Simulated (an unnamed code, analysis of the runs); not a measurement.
# Scatterers in a linear Cu chain, part 3 of 6

Aim: how strongly do single defects scatter electrons in this chain?

unnamed code; DFT RPBE, plane waves, PAW; relaxation of a chain's period (the session's first sound run).

So far. Step 3 (The wire at its relaxed period): At the computed energy nearest the Fermi level there are 1 channel a spin, and the thermal average gives 1.07 G₀. Step 4 (Relaxation of the scattering region, 13 atoms, spin …): The largest force component on a free atom ends at 0.012 eV/Å, under the limit of 0.03. Ru ends nearest to Cu at 2.42 Å and Cu at 2.42 Å; its sphere holds +2.33 μB.

**5. Transmission, 13 atoms, spin collinear, defect one Cu replaced by Ru**

This step: DFT RPBE, plane waves, PAW; transmission of a junction in a chain (unnamed code).

The cell is now read as a scatterer between two semi-infinite leads, named by two sites one period apart. The scattering states in its self-consistent potential are matched to the leads' states at each energy. One point across is taken, as for a wire in vacuum.

Contents of input.yaml:

```yaml
crystal:
  lattice:
    - [7.5, 0.0, 0.0]
    - [0.0, 7.5, 0.0]
    - [0.0, 0.0, 30.7271046627]
  atoms:
    - { symbol: Cu, position: [0.5, 0.5, -1.0e-10] }
    - { symbol: Cu, position: [0.5, 0.5, 0.0762922129] }
    - { symbol: Cu, position: [0.5, 0.5, 0.1525844264] }
    - { symbol: Cu, position: [0.5, 0.5, 0.2288766399] }
    - { symbol: Cu, position: [0.5, 0.5, 0.3060385478], spin: 0.07 }
    - { symbol: Cu, position: [0.5, 0.5, 0.3828605784], spin: 0.26 }
    - { symbol: Ru, position: [0.5, 0.5, 0.4615040415], spin: 2.33 }
    - { symbol: Cu, position: [0.5, 0.5, 0.5401429519], spin: 0.26 }
    - { symbol: Cu, position: [0.5, 0.5, 0.6169627627], spin: 0.07 }
    - { symbol: Cu, position: [0.5, 0.5, 0.6940933035] }
    - { symbol: Cu, position: [0.5, 0.5, 0.7711233604] }
    - { symbol: Cu, position: [0.5, 0.5, 0.8474155739] }
    - { symbol: Cu, position: [0.5, 0.5, 0.9237077869] }
magnetization:
  spin_polarized: true
kpoints:
  mp_grid: { grid: [1, 1, 4] }
scf:
  occupations: { method: fermi_dirac, width: 0.05 }
hamiltonian:
  xc: rpbe
output:
  transmission:
    e_range: [-2, 2]
    de: 0.035
    kmesh: [1, 1]
    reduced_basis: true
    leads: [[12, 0]]
  dos: { projected: true, e_range: [-4, 3] }
  write_potential: true
  write_density: true
  volumetric_format: npy
  elf: true
```

The run is started by

```
> dft run input.yaml --threads 4 --pin off --max-ram 8192MiB --backend cpu --events-out ev --progress --plain --runs-dir out
```

Numbers of over 12 decimals in the logs are rounded to 6 here.

The program printed:

```text
[...]
Crystal: 13 atoms, lattice volume = 1728.400 Å³
Basis set: ecut = 420 eV, 33815 PW (Γ)
Bands: 149, of which v1, the nominal top of the filled ones, is band 122 counted from 1 (121 counted from 0)
Symmetry: 8 space group operations
[...]
k-points: 3 of 4 (time reversal used)
[...]
Starting moments: Σ|m| = 2.99 μB on 5 of 13 sites
[...]
SCF iter   1: F=—  HF=-85427.359833 eV  |F-HF|=—  |Δ(HF+E_count)|=         —  Δρ=2.71e-2 (↑1.60e-2 ↓2.71e-2)  dr2=2.00e1  dr2_m=1.27e0  M=4.202 μB ∫|m|=4.395 μB  β_m=0.30  ethr=3.10e-3  ⟨swp⟩=7.8  Hψ=3787  notcnv=0  defer=17
[...]
SCF iter  22: F=-85425.725678 eV  HF=-85425.725678 eV  |F-HF|=1.02e-7  |Δ(HF+E_count)|=   1.18e-8  Δρ=1.45e-6 (↑8.45e-7 ↓1.45e-6)  dr2=6.35e-8  dr2_m=6.62e-9  M=4.005 μB ∫|m|=4.232 μB  ethr=3.05e-11  ⟨swp⟩=3.3  Hψ=2012  notcnv=0
SCF 1 converged in 22 iterations: F = -85425.725678 eV  dr2 = 6.35e-8
[...]
transmission: 76 of 456 steps passed
transmission: 114 of 456 steps passed
[...]
transmission: 456 of 456 steps passed
Symmetry: 4 space group operations
[...]
SCF iter   4: F=—  HF=-85425.725278 eV  |F-HF|=—  |Δ(HF+E_count)|=   3.20e-4  Δρ=5.55e-5 (↑2.86e-5 ↓5.55e-5)  dr2=3.05e-4  dr2_m=6.38e-6  M=4.007 μB ∫|m|=4.234 μB  ethr=4.10e-7  ⟨swp⟩=1.0  Hψ=1990  notcnv=0
an SCF along what the orbitals of the run's state read of its open shells (or to have them read: on a GPU, or by another smearing), with 4 of the crystal's symmetry operations given up, reached no lower state that the run goes on to. This is no proof of a minimum
[...]
SCF iter   3: F=—  HF=-85425.725663 eV  |F-HF|=—  |Δ(HF+E_count)|=   4.63e-2  Δρ=1.19e-3 (↑4.49e-4 ↓1.19e-3)  dr2=1.28e-1  dr2_m=3.05e-3  M=3.989 μB ∫|m|=4.225 μB  ethr=4.10e-7  ⟨swp⟩=1.0  Hψ=3130  notcnv=0
[...]
WARN: The output density's exchange-correlation potential varies sharply where the density is thin. Do not read a vacuum level from v_tot or v_xc, or from such a field of the output density. On a cell that repeats whose density bears no net charge and no dipole along the vacuum's axis use v_es (v_loc + v_h of the components); under efield.dipole_correction with no amplitude use v_es + v_field, which holds any externa [...]
SCF converged after 22 iterations
Magnetization: 4.0049 μB (124.0025 up, 119.9975 down)
Absolute magnetization: 4.2326 μB (∫|ρ↑−ρ↓|, with the PAW one-centre terms)
[...]
Per-site moments (μB) at R_I (Å): [(0.011568, 0.966999), (0.00966553, 0.966999), (0.013810, 0.966999), (0.033509, 0.966999), (0.070867, 0.973714), (0.253882, 0.973714), (2.329092, 0.996743), (0.254025, 0.973686), (0.071187, 0.973686), (0.033635, 0.976351), (0.013215, 0.966999), (0.00951659, 0.966999), (0.011534, 0.966999)]
Free energy (F): -85425.725678 eV
[...]
Internal energy: -85425.597768 eV  (E = F + TS)
E sigma→0 (E₀):  -85425.661723 eV
Entropy (-TS):   -0.127909 eV (-9.839 meV/atom)
Fermi energy:    -2.970165 eV
[...]
--- Band table (eV; the first three rows and the last of 6) ---
  k-point 0 ↑: bands = [... 118 lower, -3.2408, -3.2363, -3.2363, -3.1456, -3.1055, -3.1055, -2.5662, -2.5372, ... 23 higher]
  k-point 1 ↑: bands = [... 118 lower, -3.2330, -3.2330, -3.2124, -3.1454, -3.1064, -3.1064, -2.8200, -2.2394, ... 23 higher]
  k-point 2 ↑: bands = [... 118 lower, -3.2298, -3.2298, -3.1453, -3.1073, -3.1073, -3.0603, -3.0229, -1.8963, ... 23 higher]
  k-point 2 ↓: bands = [... 118 lower, -3.0827, -3.0691, -3.0288, -2.7444, -2.7444, -2.5245, -2.1984, -1.8638, ... 23 higher]
--- Transmission ---
  basis      : 497 plane waves across, 38 finite elements along
  points     : 1, standing for a mesh of 1 x 1
[...]
crystal 0  : Cu1, at the sites [12, 0], period 2.3442 Å, over 16.41 Å; its Hamiltonian steps by up to 12.8 meV
[...]
filled         : 48.1 meV over the level at which it is neutral
    channels       : 1.000000e0 up, 1.000000e0 down
[...]
junction   : crystal 0 to crystal 0, 0.47 to 28.86 Å
    transmission   : 9.790232e-1 up, 9.322020e-1 down
    error estimate : 6.910054e-5 up, 5.120779e-5 down from the reduction of the transverse basis, at the most 3.877440e-3 at -0.775000 eV
    conductance    : 1.3130e14 S/m² at 300 K (1.3277e14 on every other energy)
    error estimate : 1.1 % from the energy spacing and 0.0 % from band edges of the leads and from resonances (wavevectors taken as independent; lower de), 0.0 % from the reduction of the transverse basis, 0.6 % from the steps of its leads' Hamiltonians or their offsets (lay more layers), 1.7 % from the distance to neutral
    resistance     : 6.4046e-4 Ω µm² beyond half of each lead's own
```

It took 14 min on 4 threads of Arm Neoverse N1, shared host; peak memory 5.2 GiB; 52 min of CPU time.

This step gave:

```
energy at zero smearing                                       : -85425.6617 eV
total moment                                                  : 4.005 μB
absolute moment                                               : 4.233 μB
transmission at the energy nearest the Fermi level, spin up   : 0.9790
transmission at the energy nearest the Fermi level, spin down : 0.9322
channels at the energy nearest the Fermi level, spin up       : 1
channels at the energy nearest the Fermi level, spin down     : 1
step of the lead's Hamiltonian                                : 12.8 meV
conductance of the junction                                   : 0.9532 G₀
```

The transmission by energy, zero at the Fermi level:

```csv
energy (eV),spin up,spin down
-2.000,0.937,0.748
-1.895,0.924,0.716
-1.790,0.906,0.673
-1.685,0.893,0.615
-1.615,0.946,0.561
-1.510,1.25,0.464
-1.405,1.81,0.393
-1.370,1.86,0.373
-1.300,1.81,0.298
-1.195,1.59,0.245
-1.090,1.19,0.555
-0.985,0.667,1.25
-0.915,1.01,1.16
-0.845,1.13,1.11
-0.810,1.12,1.10
-0.705,1.05,1.12
-0.600,1.02,1.15
-0.495,1.01,1.14
-0.390,1.00,1.11
-0.285,0.990,1.09
-0.215,0.984,1.07
-0.110,0.980,1.04
-0.005,0.979,0.932
0.100,0.982,0.848
0.205,0.987,0.685
0.310,0.991,0.378
0.415,0.994,0.0347
0.485,0.995,0.0270
0.590,0.997,0.305
0.695,0.998,0.558
0.800,0.999,0.710
0.905,0.999,0.799
1.010,0.999,0.854
1.115,0.999,0.890
1.185,0.999,0.907
1.290,0.999,0.926
1.395,0.999,0.940
1.500,0.999,0.950
1.605,0.999,0.958
1.710,0.999,0.964
1.815,0.999,0.968
1.885,0.999,0.970
```

Table of open channels of the lead by energy, zero at the Fermi level:

```csv
energy (eV),spin up,spin down
-2.000,1,1
-1.895,1,1
-1.790,1,1
-1.685,1,1
-1.615,1,1
-1.510,3,3
-1.405,3,3
-1.300,3,3
-1.195,3,3
-1.090,3,3
-0.985,4,3
-0.915,4,4
-0.810,5,4
-0.705,6,6
-0.600,6,6
-0.495,6,6
-0.390,4,4
-0.285,4,4
-0.215,4,4
-0.110,3,3
-0.005,1,1
0.100,1,1
0.205,1,1
0.310,1,1
0.415,1,1
0.485,1,1
0.590,1,1
0.695,1,1
0.800,1,1
0.905,1,1
1.010,1,1
1.115,1,1
1.185,1,1
1.290,1,1
1.395,1,1
1.500,1,1
1.605,1,1
1.710,1,1
1.815,1,1
1.885,1,1
```

Projected DOS an atom over height of the atomic layer and energy from the Fermi level. Layers: Cu Cu Cu Cu Cu Ru Cu Cu Cu Cu Cu Cu Cu (hydrogen named only where alone); broadened by a Gaussian of 0.15 eV, since few k-points sample the long cell.

Ten even steps from '0' (0.0 states/eV) to '9' (12.1 states/eV), each cell a mean:
```
0000000000000
0000000000000
0000020000000
0000020000000
0000020000000
0000030000000
3331020133333
6673020376666
9899000998999
5649101946566
2224313432222
2232838232222
1111737111122
0001414000000
0000313000000
0000121000000
0000000000000
0000121000000
0000010000000
0000000000000
0000000000000
0000000000000
```
Columns: height of the atomic layer (Å) from 2.34 to 30.7; rows upwards: energy from the Fermi level (eV) from -3.98 to 1.47.

Spin density in the ca plane at fractional y = 0.500, with atoms of Cu and Ru within 0.2 Å of it.

Values in e/Å³, 11 rows by 16 columns, each cell a mean:
```
0.0 0.0 0.0 0.0 0.0 0.0 0.0 0.0 0.0 0.0 0.0 0.0 0.0 0.0 0.0 0.0
0.0 0.0 0.0 0.0 0.0 0.0 0.0 0.0 0.0 0.0 0.0 0.0 0.0 0.0 0.0 0.0
0.0 0.0 0.0 0.0 0.0 0.0 0.0 0.0 0.0 0.0 0.0 0.0 0.0 0.0 0.0 0.0
0.0 0.0 0.0 0.0 0.0 0.0 0.0 0.0 0.0 0.1 0.0 0.0 0.0 0.0 0.0 0.0
0.0 0.0 0.0 0.0 0.0 0.0 0.1 0.0 0.2 0.4 0.1 0.1 0.0 0.0 0.0 0.0
0.0 0.0 0.1 0.0 0.1 0.0 0.2 0.3 0.3 1.0 0.1 0.4 0.1 0.0 0.1 0.0
0.0 0.0 0.0 0.0 0.0 0.0 0.0 0.0 0.1 0.2 0.1 0.0 0.0 0.0 0.0 0.0
0.0 0.0 0.0 0.0 0.0 0.0 0.0 0.0 0.0 0.0 0.0 0.0 0.0 0.0 0.0 0.0
0.0 0.0 0.0 0.0 0.0 0.0 0.0 0.0 0.0 0.0 0.0 0.0 0.0 0.0 0.0 0.0
0.0 0.0 0.0 0.0 0.0 0.0 0.0 0.0 0.0 0.0 0.0 0.0 0.0 0.0 0.0 0.0
0.0 0.0 0.0 0.0 0.0 0.0 0.0 0.0 0.0 0.0 0.0 0.0 0.0 0.0 0.0 0.0
```
Columns run along c (16.0 Å, from fractional 0.16 to 0.68 of the cell), rows up along a (7.5 Å). Atoms in or near the plane, at fractional coordinates: Cu at (0.23, 0.50), Cu at (0.31, 0.50), Cu at (0.38, 0.50), Ru at (0.46, 0.50), Cu at (0.54, 0.50), Cu at (0.62, 0.50).

Valence density in the ca plane at fractional y = 0.500, with atoms of Cu and Ru within 0.2 Å of it. It is the smooth field of the valence electrons, not physical close to the nuclei.

Ten steps, logarithmic in the rise over the least value, from '0' (0 e/Å³) to '9' (53 e/Å³), each cell a mean:
```
00000000000000000000000000000000000000000000
00000000000000000000000000000000000000000000
00000000000000000000000000000000000000000000
00000000000000000000000000000000000000000000
00000000000000000000000000000000000000000000
00000000000000000000000000000000000000000000
00000000000000000000000001000000000000000000
21000121000122100012100123310001210001221000
63102564101466311256411245531125641013663102
95113897312698411489621356642138973126995113
84113786211587411378521256542137862115874113
32001342100243100134210134421013421002431001
00000010000010000001000011110000100000100000
00000000000000000000000000000000000000000000
00000000000000000000000000000000000000000000
00000000000000000000000000000000000000000000
00000000000000000000000000000000000000000000
00000000000000000000000000000000000000000000
00000000000000000000000000000000000000000000
00000000000000000000000000000000000000000000
```
Columns run along c (16.0 Å, from fractional 0.16 to 0.68 of the cell), rows up along a (7.5 Å). Atoms in or near the plane, at fractional coordinates: Cu at (0.23, 0.50), Cu at (0.31, 0.50), Cu at (0.38, 0.50), Ru at (0.46, 0.50), Cu at (0.54, 0.50), Cu at (0.62, 0.50).

ELF in the ca plane at fractional y = 0.500, with atoms of Cu and Ru within 0.2 Å of it. It is the smooth field of the valence electrons, not physical close to the nuclei.

Ten even steps from '0' (0.00) to '9' (0.87), each cell a mean:
```
00000000000000000000000000000000000000000000
00000000000000000000000000000000000000000000
00000000000000000000000001100000000000000000
10000111000011000011110111111011110000110000
11111111111111111122211123221112211111111111
22222222222222222222222233322222222222222222
12222212222222222222233234432322222222222222
21222222222122222122223347643322222322221221
42222343222243222234223477763223432222432222
83222695222498322279423573574226952224983222
62222574222376222257323476664225742223762222
22222222222222222122223368753322222222222221
12222111222122222222233245532322222322212222
22222222222222222222232234432222222222222222
11111111111111111222222223322222222111111111
11111111111111111111111112211111111111111111
00000000000000000000000011110000000000000000
00000000000000000000000000000000000000000000
00000000000000000000000000000000000000000000
00000000000000000000000000000000000000000000
```
Columns run along c (16.0 Å, from fractional 0.16 to 0.68 of the cell), rows up along a (7.5 Å). Atoms in or near the plane, at fractional coordinates: Cu at (0.23, 0.50), Cu at (0.31, 0.50), Cu at (0.38, 0.50), Ru at (0.46, 0.50), Cu at (0.54, 0.50), Cu at (0.62, 0.50).

By hand: the program gives 1.3130 × 10^14 S/m² over the cell's cross-section of 56.25 Å² = 5.625 × 10^-19 m², so one cell conducts 7.386 × 10^-5 S. Divided by G0 = 2e²/h = 7.748 × 10^-5 S this is 0.953 G0, a resistance of 13.5 kΩ.

The conductance is 0.953 G₀, with 1 spin-up and 1 spin-down channels open in the lead. The lead's Hamiltonian steps by 12.8 meV, which the program lets pass, though it counts in the error estimate.

**6. Conductance and thermopower from T(E)**

This step: Landauer integrals over the computed T(E), interpolated linearly between its energies (analysis of the runs above).

Conductance and thermopower are moments of T(E) over the thermal window; sliding the window along E stands for a gate that leaves T(E) rigid.

This step gave:

```
conductance at 300 K, interpolated from T(E) : 0.9531 G₀
thermopower at 300 K                         : 2.704 μV/K
Lorenz number over L0                        : 0.9979
spin polarisation of the transmission        : 2.627 %
```

T(E) held rigid; rough near sharp steps of T(E). Conductance at 300 K against shift of the leads' level:

```csv
shift of the leads' level (eV),conductance at 300 K (G₀)
-1.6,0.677
-1.4,1.06
-1.2,0.932
-1.0,0.941
-0.8,1.11
-0.6,1.08
-0.4,1.06
-0.2,1.03
0.0,0.953
0.2,0.833
0.4,0.551
0.6,0.662
0.8,0.851
1.0,0.923
1.2,0.954
1.4,0.970
1.6,0.978
```

T(E) held rigid; rough near sharp steps of T(E). Table of thermopower at 300 K by shift of the leads' level:

shift of the leads' level (eV), thermopower at 300 K (μV/K) and a bar from the least value:
```
     -1.6        2.5 ###################
     -1.4       -4.4 ###########
     -1.2        7.0 ########################
     -1.0      -10.3 ####
     -0.8        0.5 ################
     -0.6        0.3 ################
     -0.4        1.2 #################
     -0.2        1.4 #################
      0.0        2.7 ###################
      0.2        9.3 ##########################
      0.4       12.6 ##############################
      0.6      -14.2 
      0.8       -4.9 ##########
      1.0       -1.8 ##############
      1.2       -0.8 ###############
      1.4       -0.4 ###############
      1.6       -0.2 ################
```

The two levels move by half the bias each and T(E) is held rigid. The current from the zero-bias T(E) by bias:

```csv
bias (V),current from the zero-bias T(E) (μA)
0.000,0
0.100,7.38
0.200,14.8
0.300,22.1
0.400,29.4
0.500,36.5
0.600,43.4
0.700,50.0
0.800,56.3
0.900,62.5
1.000,68.7
1.100,75.1
1.200,81.7
1.300,88.6
1.400,95.7
1.500,103
1.600,111
1.700,118
1.800,126
1.900,133
2.000,141
```

By hand, Mott's formula: S = −(π²k²T/3e) d ln T/dE, and π²k²T/3e = 7.33 μV/K × eV at 300 K. The computed T is 1.94 at -0.075 eV and 1.86 at +0.065 eV (both spins added), so d ln T/dE ≈ -0.295 per eV and S ≈ 2.17 μV/K, against 2.70 from the integrals.

The thermopower is 2.70 μV/K. The Lorenz ratio is 1.00, where the Wiedemann-Franz law gives 1. Moving the level by up to 0.1 eV either way gives 2.7 to 4.6 μV/K.

(Continued in part 4 of 6.)

[Logs are printed without paths, hosts, clocks, repeated set-up lines and the standing remarks that a program may print on its own settings, such as how far it seeks lower states.]

[Hosts, paths, dates, database ids (printed as entryN), source tags and the programs' standing remarks are cut or masked in the printed files.]
